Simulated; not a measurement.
# Quasi-random alloys: (Te,Se) by DFT and G0W0, part 2 of 3

Wanted: a short ladder of methods on each member of a series ((Te,Se); quasi-random alloys).

LDA, HSE06 and G0W0, plane waves, PAW. Known limits of the many-body steps: not at the basis limit; mesh may overstate the screening; screening runs away on this mesh; no spin-orbit coupling; coarse k mesh.

So far. Step 4 (CdTe, x = 0 (Se on 0 of 8 Te sites): HSE06): The gap stands +1.15 eV against LDA. Step 5 (Cd4Te3Se, x = 0.25 (Se on 2 of 8 Te sites): LDA): In a supercell the zone is folded, so edges from different points of the primitive zone can meet at one k.

## 6. Cd4Te3Se, x = 0.25 (Se on 2 of 8 Te sites): HSE06

This step: DFT, HSE06, plane waves, PAW; PAW set soft_1.

File input.yaml:

```yaml
crystal:
  lattice:
    - [0.0023216084, 6.3136750284, -6.3253555848]
    - [6.3253555848, 6.3136750284, -0.0023216084]
    - [6.3276771932, 0.0, -6.3276771932]
  atoms:
    - { symbol: Cd, position: [-0.0058451426, 0.0143095983, -0.0042322278] }
    - { symbol: Cd, position: [-0.009309156, 0.490690844, 0.009309156] }
    - { symbol: Cd, position: [0.5143095983, 0.4941548574, -0.0042322278] }
    - { symbol: Cd, position: [0.5007876634, 0.0007876634, -0.0007876634] }
    - { symbol: Cd, position: [-0.009309156, 0.490690844, 0.509309156] }
    - { symbol: Cd, position: [-0.0058451426, 0.0143095983, 0.4957677722] }
    - { symbol: Cd, position: [0.5007876634, 0.0007876634, 0.4992123366] }
    - { symbol: Cd, position: [0.5143095983, 0.4941548574, 0.4957677722] }
    - { symbol: Se, position: [0.8758606235, 0.3758606235, 0.8741393765] }
    - { symbol: Te, position: [0.8771095504, 0.8730464922, 0.8749219787] }
    - { symbol: Te, position: [0.3740403707, 0.8740403707, 0.8759596293] }
    - { symbol: Te, position: [0.3730464922, 0.3771095504, 0.8749219787] }
    - { symbol: Te, position: [0.8771095504, 0.8730464922, 0.3749219787] }
    - { symbol: Se, position: [0.8758606235, 0.3758606235, 0.3741393765] }
    - { symbol: Te, position: [0.3730464922, 0.3771095504, 0.3749219787] }
    - { symbol: Te, position: [0.3740403707, 0.8740403707, 0.3759596293] }
kpoints:
  mp_grid: { grid: [2, 2, 2] }
  band_path:
    path:
      - [0.0, 0.0, 0.0]
      - [0.5, 0.0, 0.0]
      - [0.0, 0.5, 0.0]
      - [0.0, 0.0, 0.5]
      - [0.5, 0.5, 0.5]
    npoints: 1
hamiltonian:
  xc: hse06
  pseudopotentials: { kind: paw, paw: { folder: soft_1 } }
scf:
  occupations: { method: fixed }
  n_extra_bands: 9
output:
  eigenvalues: true
```

Command:

```sh
$ dft run input.yaml --threads 4 --pin off --max-ram 17510MiB --backend cpu --events-out ev --progress --plain --runs-dir out
```

Numbers of over 12 decimals in the logs are rounded to 6 here.

What it wrote:

```text
[...]
Crystal: 16 atoms, lattice volume = 505.222 Å³
Basis set: ecut = 420 eV, 9841 PW (Γ)
Bands: 153, of which v1, the nominal top of the filled ones, is band 144 counted from 1 (143 counted from 0)
Symmetry: 8 space group operations
[...]
k-points: 5 of 8
[...]
SCF iter   1: F=—  HF=-118863.184031 eV  |F-HF|=—  |Δ(HF+E_count)|=         —  Δρ=3.35e-2  dr2=8.77e0  ethr=1.00e-1  ⟨swp⟩=6.4  Hψ=1986  notcnv=0
[...]
Fermi energy:    7.462675 eV
[...]
--- Band table (eV; the first three rows and the last of 5) ---
  k-point 0: bands = [... 140 lower, 6.7084, 7.3975, 7.4330, 7.4627, 8.8360, 9.9382, 10.1939, 10.4108, ... 5 higher]
  k-point 1: bands = [... 140 lower, 6.9277, 6.9277, 6.9392, 6.9392, 10.2518, 10.2518, 11.2744, 11.2744, ... 5 higher]
  k-point 2: bands = [... 140 lower, 6.6190, 6.7849, 7.1257, 7.1343, 10.0077, 10.6277, 11.1283, 11.3047, ... 5 higher]
  k-point 4: bands = [... 140 lower, 6.3501, 6.5439, 6.6671, 6.6708, 11.0515, 11.3563, 11.4541, 11.4844, ... 5 higher]
[key lines of the parts left out:]
Free energy (F): -118922.335946 eV
```

It took 5.5 min on 4 threads of Arm Neoverse V1, shared host; peak memory 6.5 GiB; 20 min of CPU time.

Numbers from this step:

- gap: 1.373 eV
- valence top at: Γ
- conduction bottom at: Γ
- least direct gap: 1.373 eV

The gap stands +1.11 eV against LDA.

## 7. Cd2TeSe, x = 0.5 (Se on 4 of 8 Te sites): LDA

This step: DFT, LDA, plane waves, PAW; PAW set soft_1.

File input.yaml:

```yaml
crystal:
  lattice:
    - [0.0, 6.2060258924, -6.2060258924]
    - [6.2186128073, 6.206164282, 0.0001383896]
    - [6.2186128073, -0.0001383896, -6.206164282]
  atoms:
    - { symbol: Cd, position: [0.0087605158, -0.010243389, 0.0100874679] }
    - { symbol: Cd, position: [-0.0052962984, 0.4956254131, 0.0149671836] }
    - { symbol: Cd, position: [0.4947037016, 0.5149671836, -0.0043745869] }
    - { symbol: Cd, position: [0.4913954052, -0.010243389, 0.0100874679] }
    - { symbol: Cd, position: [-0.0086045948, 0.5100874679, 0.489756611] }
    - { symbol: Cd, position: [0.0051191619, 0.0028046504, 0.4869570259] }
    - { symbol: Cd, position: [0.5051191619, -0.0130429741, 0.5028046504] }
    - { symbol: Cd, position: [0.5087605158, 0.5100874679, 0.489756611] }
    - { symbol: Te, position: [0.875934183, 0.374065817, 0.874065817] }
    - { symbol: Te, position: [0.8750805405, 0.8762874894, 0.8735514296] }
    - { symbol: Se, position: [0.3748169723, 0.8780389841, 0.8723270713] }
    - { symbol: Te, position: [0.375934183, 0.374065817, 0.874065817] }
    - { symbol: Se, position: [0.8741895196, 0.8758104804, 0.3758104804] }
    - { symbol: Se, position: [0.8748169723, 0.3723270713, 0.3780389841] }
    - { symbol: Te, position: [0.3750805405, 0.3735514296, 0.3762874894] }
    - { symbol: Se, position: [0.3741895196, 0.8758104804, 0.3758104804] }
kpoints:
  mp_grid: { grid: [4, 4, 4] }
  band_path:
    path:
      - [[0.0, 0.0, 0.0], [0.5, 0.0, 0.0]]
      - [[0.0, 0.5, 0.0], [0.0, 0.0, 0.0], [0.0, 0.0, 0.5]]
      - [[0.5, 0.5, 0.5], [0.0, 0.0, 0.0]]
    npoints: 10
hamiltonian:
  xc: lda
  pseudopotentials: { kind: paw, paw: { folder: soft_1 }, xc_functional: pbe }
scf:
  occupations: { method: fermi_dirac, width: 0.02 }
  n_extra_bands: 9
output:
  eigenvalues: true
  write_density: true
  write_potential: true
  elf: true
  volumetric_format: npy
```

What it wrote:

```text
[...]
Crystal: 16 atoms, lattice volume = 479.038 Å³
Basis set: ecut = 420 eV, 9377 PW (Γ)
Bands: 153, of which v1, the nominal top of the filled ones, is band 144 counted from 1 (143 counted from 0)
Symmetry: 4 space group operations
[...]
k-points: 18 of 64 (time reversal used)
[...]
--- Band table (eV; the first three rows and the last of 18) ---
  k-point 0: bands = [... 140 lower, 7.0262, 7.6289, 7.6863, 7.7217, 7.9199, 9.1152, 9.4446, 9.6056, ... 5 higher]
  k-point 1: bands = [... 140 lower, 6.9033, 6.9324, 7.5520, 7.5890, 8.8794, 9.5339, 10.0582, 10.0934, ... 5 higher]
  k-point 2: bands = [... 140 lower, 6.9602, 6.9717, 7.4083, 7.4232, 9.2869, 9.7610, 10.5849, 10.5907, ... 5 higher]
  k-point 17: bands = [... 140 lower, 6.6311, 6.6311, 6.9680, 6.9680, 10.5220, 10.5220, 10.8861, 10.8861, ... 5 higher]
[key lines of the parts left out:]
SCF converged after 11 iterations
Free energy (F): -113792.710237 eV
Fermi energy:    7.822551 eV
```

The job ended after 2.1 min (4 threads; peak memory 3.3 GiB).

This step gave:

```
gap                  : 0.1982 eV
valence top at       : Γ
conduction bottom at : Γ
least direct gap     : 0.1981 eV
```

In a supercell the zone is folded, so edges from different points of the primitive zone can meet at one k.

The electronic bands at the labelled points (eV, zero at the top of the highest nominally filled band):

```csv
point,band 141,band 142,band 143,band 144,band 145,band 146,band 147,band 148
Γ,-0.70,-0.09,-0.04,0.00,0.20,1.39,1.72,1.88
halfway,-0.81,-0.70,-0.24,-0.17,1.19,1.73,2.23,2.54
X,-0.60,-0.60,-0.45,-0.45,1.77,1.77,2.90,2.90
jump to Y,-0.76,-0.75,-0.31,-0.30,1.57,2.04,2.86,2.87
halfway,-0.82,-0.79,-0.17,-0.13,1.16,1.81,2.34,2.37
Γ,-0.70,-0.09,-0.04,0.00,0.20,1.39,1.72,1.88
halfway,-0.82,-0.79,-0.17,-0.13,1.16,1.81,2.34,2.37
Z,-0.76,-0.75,-0.31,-0.30,1.57,2.04,2.86,2.87
jump to R,-0.60,-0.60,-0.45,-0.45,1.77,1.77,2.90,2.90
halfway,-0.81,-0.70,-0.24,-0.17,1.19,1.73,2.23,2.54
Γ,-0.70,-0.09,-0.04,0.00,0.20,1.39,1.72,1.88
```

It takes space group Ima2 (No. 46, orthorhombic). Conventional cell: a = 8.777 Å, b = 8.777 Å, c = 12.437 Å, α = 90.00°, β = 90.00°, γ = 90.00°. Nearest to Cd lie 2 Se at 2.62 to 2.63 Å and 2 Te at 2.75 to 2.76 Å. Nearest to Cd lie 1 Se at 2.60 Å and 3 Te at 2.73 to 2.74 Å. Nearest to Cd lie 3 Se at 2.65 Å and 1 Te at 2.77 Å. Nearest to Te lie 4 Cd at 2.74 to 2.76 Å. Nearest to Te lie 4 Cd at 2.73 to 2.77 Å. Nearest to Se lie 4 Cd at 2.60 to 2.65 Å. It derives from CdTe. Farther neighbours and most contacts between anions are not listed.

The structure was relaxed with LDA.

## 8. Cd2TeSe, x = 0.5 (Se on 4 of 8 Te sites): HSE06

This step: DFT, HSE06, plane waves, PAW; PAW set soft_1.

input.yaml, as its differences from that of step 7:

```diff
@@ -23,14 +23,16 @@
 kpoints:
-  mp_grid: { grid: [4, 4, 4] }
+  mp_grid: { grid: [2, 2, 2] }
   band_path:
     path:
-      - [[0.0, 0.0, 0.0], [0.5, 0.0, 0.0]]
-      - [[0.0, 0.5, 0.0], [0.0, 0.0, 0.0], [0.0, 0.0, 0.5]]
-      - [[0.5, 0.5, 0.5], [0.0, 0.0, 0.0]]
-    npoints: 10
+      - [0.0, 0.0, 0.0]
+      - [0.5, 0.0, 0.0]
+      - [0.0, 0.5, 0.0]
+      - [0.0, 0.0, 0.5]
+      - [0.5, 0.5, 0.5]
+    npoints: 1
 hamiltonian:
-  xc: lda
-  pseudopotentials: { kind: paw, paw: { folder: soft_1 }, xc_functional: pbe }
+  xc: hse06
+  pseudopotentials: { kind: paw, paw: { folder: soft_1 } }
 scf:
-  occupations: { method: fermi_dirac, width: 0.02 }
+  occupations: { method: fixed }
   n_extra_bands: 9
```

What it wrote:

```text
[...]
Crystal: 16 atoms, lattice volume = 479.038 Å³
Basis set: ecut = 420 eV, 9377 PW (Γ)
Bands: 153, of which v1, the nominal top of the filled ones, is band 144 counted from 1 (143 counted from 0)
Symmetry: 4 space group operations
[...]
k-points: 5 of 8
[...]
SCF iter   1: F=—  HF=-115843.167247 eV  |F-HF|=—  |Δ(HF+E_count)|=         —  Δρ=4.11e-2  dr2=1.19e1  ethr=1.00e-1  ⟨swp⟩=6.8  Hψ=1999  notcnv=0
[...]
Fermi energy:    7.550785 eV
[...]
--- Band table (eV; the first three rows and the last of 5) ---
  k-point 0: bands = [... 140 lower, 6.8134, 7.4472, 7.5156, 7.5508, 8.8796, 9.9944, 10.3299, 10.5039, ... 5 higher]
  k-point 1: bands = [... 140 lower, 6.7241, 6.7342, 7.2314, 7.2463, 10.1929, 10.6690, 11.4269, 11.4436, ... 5 higher]
  k-point 2: bands = [... 140 lower, 6.4866, 6.4947, 6.5141, 6.8490, 11.2476, 11.5051, 11.6148, 11.8230, ... 5 higher]
  k-point 4: bands = [... 140 lower, 6.3764, 6.4286, 6.8108, 6.8751, 11.2842, 11.4235, 11.6453, 11.8019, ... 5 higher]
[key lines of the parts left out:]
Free energy (F): -115895.073239 eV
```

The job ended after 5.1 min (4 threads; peak memory 6.1 GiB; 19 min of CPU time).

This step gave:

- gap: 1.329 eV
- valence top at: Γ
- conduction bottom at: Γ
- least direct gap: 1.329 eV

The gap stands +1.13 eV against LDA.

## 9. Cd4TeSe3, x = 0.75 (Se on 6 of 8 Te sites): LDA

This step: DFT, LDA, plane waves, PAW; PAW set soft_1.

File input.yaml:

```yaml
crystal:
  lattice:
    - [-0.0005829558, 6.1043787908, -6.1118225616]
    - [6.1118225616, 6.1043787908, 0.0005829558]
    - [6.1112396058, 0.0, -6.1112396058]
  atoms:
    - { symbol: Cd, position: [0.0053083752, -0.0141643052, 0.004427965] }
    - { symbol: Cd, position: [0.0103522781, 0.5103522781, -0.0103522781] }
    - { symbol: Cd, position: [0.4858356948, 0.5053083752, 0.004427965] }
    - { symbol: Cd, position: [0.4986772361, -0.0013227639, 0.0013227639] }
    - { symbol: Cd, position: [0.0103522781, 0.5103522781, 0.4896477219] }
    - { symbol: Cd, position: [0.0053083752, -0.0141643052, 0.504427965] }
    - { symbol: Cd, position: [0.4986772361, -0.0013227639, 0.5013227639] }
    - { symbol: Cd, position: [0.4858356948, 0.5053083752, 0.504427965] }
    - { symbol: Te, position: [0.8742399268, 0.3742399268, 0.8757600732] }
    - { symbol: Se, position: [0.8724662471, 0.8776548558, 0.8749394486] }
    - { symbol: Se, position: [0.3754653861, 0.8754653861, 0.8745346139] }
    - { symbol: Se, position: [0.3776548558, 0.3724662471, 0.8749394486] }
    - { symbol: Se, position: [0.8724662471, 0.8776548558, 0.3749394486] }
    - { symbol: Te, position: [0.8742399268, 0.3742399268, 0.3757600732] }
    - { symbol: Se, position: [0.3776548558, 0.3724662471, 0.3749394486] }
    - { symbol: Se, position: [0.3754653861, 0.8754653861, 0.3745346139] }
kpoints:
  mp_grid: { grid: [4, 4, 4] }
  band_path:
    path:
      - [[0.0, 0.0, 0.0], [0.5, 0.0, 0.0]]
      - [[0.0, 0.5, 0.0], [0.0, 0.0, 0.0], [0.0, 0.0, 0.5]]
      - [[0.5, 0.5, 0.5], [0.0, 0.0, 0.0]]
    npoints: 10
hamiltonian:
  xc: lda
  pseudopotentials: { kind: paw, paw: { folder: soft_1 }, xc_functional: pbe }
scf:
  occupations: { method: fermi_dirac, width: 0.02 }
  n_extra_bands: 9
output:
  eigenvalues: true
  write_density: true
  write_potential: true
  elf: true
  volumetric_format: npy
```

What it wrote:

```text
[...]
Crystal: 16 atoms, lattice volume = 456.051 Å³
Basis set: ecut = 420 eV, 8873 PW (Γ)
Bands: 153, of which v1, the nominal top of the filled ones, is band 144 counted from 1 (143 counted from 0)
Symmetry: 8 space group operations
[...]
k-points: 18 of 64 (time reversal used)
[...]
--- Band table (eV; the first three rows and the last of 18) ---
  k-point 0: bands = [... 140 lower, 6.9893, 7.5892, 7.6216, 7.7509, 7.8911, 9.4061, 9.4344, 9.7283, ... 5 higher]
  k-point 1: bands = [... 140 lower, 6.9008, 6.9760, 7.4507, 7.5067, 8.9208, 9.5964, 10.1422, 10.2537, ... 5 higher]
  k-point 2: bands = [... 140 lower, 7.1652, 7.1652, 7.1782, 7.1782, 9.5574, 9.5574, 10.8227, 10.8227, ... 5 higher]
  k-point 17: bands = [... 140 lower, 6.5062, 6.6237, 6.9298, 7.2207, 10.4977, 10.6273, 10.8923, 10.9239, ... 5 higher]
[key lines of the parts left out:]
SCF converged after 10 iterations
Free energy (F): -110905.477986 eV
Fermi energy:    7.821128 eV
```

Wall time 2 min (4 threads); peak memory 3.1 GiB.

This step gave:

```yaml
gap: 0.1402 eV
valence_top_at: Γ
conduction_bottom_at: Γ
least_direct_gap: 0.1402 eV
```

In a supercell the zone is folded, so edges from different points of the primitive zone can meet at one k.

The structure is orthorhombic, space group Amm2 (No. 38). Conventional cell: a = 4.321 Å, b = 8.644 Å, c = 12.209 Å, α = 90.00°, β = 90.00°, γ = 90.00°. Nearest to Cd lie 3 Se at 2.61 to 2.62 Å and 1 Te at 2.74 Å. Cd has 2 Se at 2.59 Å and 2 Te at 2.73 Å nearest. Nearest to Cd lie 4 Se at 2.63 to 2.64 Å. Nearest to Te lie 4 Cd at 2.73 to 2.74 Å. Nearest to Se lie 4 Cd at 2.59 to 2.64 Å. Nearest to Se lie 4 Cd at 2.61 to 2.63 Å. It derives from CdTe. Farther neighbours and most contacts between anions are not listed.

The structure was relaxed with LDA.

## 10. Cd4TeSe3, x = 0.75 (Se on 6 of 8 Te sites): G0W0

This step: G0W0 on LDA, plane waves, PAW; PAW set soft_1.

input.yaml, as its differences from that of step 9:

```diff
@@ -23,9 +23,3 @@
 kpoints:
-  mp_grid: { grid: [4, 4, 4] }
-  band_path:
-    path:
-      - [[0.0, 0.0, 0.0], [0.5, 0.0, 0.0]]
-      - [[0.0, 0.5, 0.0], [0.0, 0.0, 0.0], [0.0, 0.0, 0.5]]
-      - [[0.5, 0.5, 0.5], [0.0, 0.0, 0.0]]
-    npoints: 10
+  mp_grid: { grid: [2, 2, 2] }
 hamiltonian:
@@ -34,9 +28,8 @@
 scf:
-  occupations: { method: fermi_dirac, width: 0.02 }
-  n_extra_bands: 9
-output:
-  eigenvalues: true
-  write_density: true
-  write_potential: true
-  elf: true
-  volumetric_format: npy
+  occupations: { method: fixed }
+gw:
+  n_empty_bands: 958
+  ecut_chi: 95.0
+  qp_bands: [v4, c4]
+  qp_kpoints: band_edges
+  screening: { model: contour_deformation }
```

What it wrote:

```text
[...]
Crystal: 16 atoms, lattice volume = 456.051 Å³
Basis set: ecut = 420 eV, 8873 PW (Γ)
Bands: 173, of which v1, the nominal top of the filled ones, is band 144 counted from 1 (143 counted from 0)
Symmetry: 8 space group operations
[...]
k-points: 5 of 8
[...]
0   148      9.7353    -8.0388    -4.0454   -12.5398  0.7473    10.1972    10.1909  root
[...]
4   145     10.5108    -9.0194    -4.0513   -13.5279  0.7354    10.9741    10.9680  root
     4   146     10.6420    -9.0387    -4.0678   -13.5684  0.7367    11.1104    11.1040  root
     4   147     10.9025    -8.9337    -4.3742   -13.8554  0.7328    11.4631    11.4501  root
     4   148     10.9351    -8.8856    -4.3672   -13.7954  0.7337    11.4903    11.4776  root
[key lines of the parts left out:]
SCF converged after 10 iterations
Free energy (F): -110904.969966 eV
Fermi energy:    7.783225 eV
```

Elapsed: 20 min, on 4 threads; peak memory 9.6 GiB.

Numbers from this step:

| Item | Value |
| --- | --- |
| bands summed | 1102 |
| RPA ε∞ on this mesh (eigenvalues) | 288.2, 379.1, 2535 |
| plane waves in the screening matrix | 941 |
| G0W0 gap on the mesh | 0.8073 eV |
| k of the valence top | 0, 0, 0 |
| k of the conduction bottom | 0, 0, 0 |
| starting gap on the mesh | 0.1163 eV |
| least direct G0W0 gap on the computed points | 0.8073 eV |

The gap on the mesh goes from 0.12 eV to 0.81 eV, a correction of +0.69 eV. Between the two edge states, bare exchange in place of the xc potential would open the gap by 6.26 eV, and correlation takes back 5.57 eV. The start differs from the 0.14 eV found before because the density comes from another mesh.

## 11. Cd4TeSe3, x = 0.75 (Se on 6 of 8 Te sites): HSE06

This step: DFT, HSE06, plane waves, PAW; PAW set soft_1.

input.yaml, as its differences from that of step 10:

```diff
@@ -24,12 +24,21 @@
   mp_grid: { grid: [2, 2, 2] }
+  band_path:
+    path:
+      - [0.0, 0.0, 0.0]
+      - [0.5, 0.0, 0.0]
+      - [0.0, 0.5, 0.0]
+      - [0.0, 0.0, 0.5]
+      - [0.5, 0.5, 0.5]
+    npoints: 1
 hamiltonian:
-  xc: lda
-  pseudopotentials: { kind: paw, paw: { folder: soft_1 }, xc_functional: pbe }
+  xc: hse06
+  pseudopotentials: { kind: paw, paw: { folder: soft_1 } }
 scf:
   occupations: { method: fixed }
-gw:
-  n_empty_bands: 958
-  ecut_chi: 95.0
-  qp_bands: [v4, c4]
-  qp_kpoints: band_edges
-  screening: { model: contour_deformation }
+  n_extra_bands: 9
+output:
+  eigenvalues: true
+  write_density: true
+  write_potential: true
+  elf: true
+  volumetric_format: npy
```

What it wrote:

```text
[...]
Crystal: 16 atoms, lattice volume = 456.051 Å³
Basis set: ecut = 420 eV, 8873 PW (Γ)
Bands: 153, of which v1, the nominal top of the filled ones, is band 144 counted from 1 (143 counted from 0)
Symmetry: 8 space group operations
[...]
k-points: 5 of 8
[...]
SCF iter   1: F=—  HF=-112822.531738 eV  |F-HF|=—  |Δ(HF+E_count)|=         —  Δρ=4.72e-2  dr2=1.26e1  ethr=1.00e-1  ⟨swp⟩=6.4  Hψ=1991  notcnv=0
[...]
Fermi energy:    7.571945 eV
[...]
--- Band table (eV; the first three rows and the last of 5) ---
  k-point 0: bands = [... 140 lower, 6.7634, 7.3827, 7.4178, 7.5719, 8.8663, 10.3266, 10.3529, 10.6210, ... 5 higher]
  k-point 1: bands = [... 140 lower, 6.9379, 6.9379, 6.9498, 6.9498, 10.4848, 10.4848, 11.6675, 11.6675, ... 5 higher]
  k-point 2: bands = [... 140 lower, 6.6063, 6.6103, 7.1216, 7.3166, 10.3153, 10.7129, 11.6397, 11.6710, ... 5 higher]
  k-point 4: bands = [... 140 lower, 6.2119, 6.3781, 6.7004, 7.0359, 11.3877, 11.5395, 11.8800, 11.9097, ... 5 higher]
[key lines of the parts left out:]
Free energy (F): -112867.989149 eV
```

It took 4.5 min on 4 threads; peak memory 5.7 GiB.

Numbers from this step:

| Quantity | Value |
| --- | --- |
| gap | 1.294 eV |
| valence top at | Γ |
| conduction bottom at | Γ |
| least direct gap | 1.294 eV |

The gap stands +1.15 eV against LDA.

(Part 2 of 3 ends here.)

[Paths, hosts, dates, memory and timing lines, banners, echoed tables and standing remarks are left out of the program output.]

[Logs are printed without paths, hosts, clocks, repeated set-up lines and the standing remarks that a program may print on its own settings, such as how far it seeks lower states.]

[Runs of the session that timed out or met a known fault of the program may be left out.]

[Cells called generated may have been cut or substituted from an entry of the Crystallography Open Database or the Materials Project.]

[Hosts, paths, dates, database ids (printed as entryN), source tags and the programs' standing remarks are cut or masked in the printed files.]
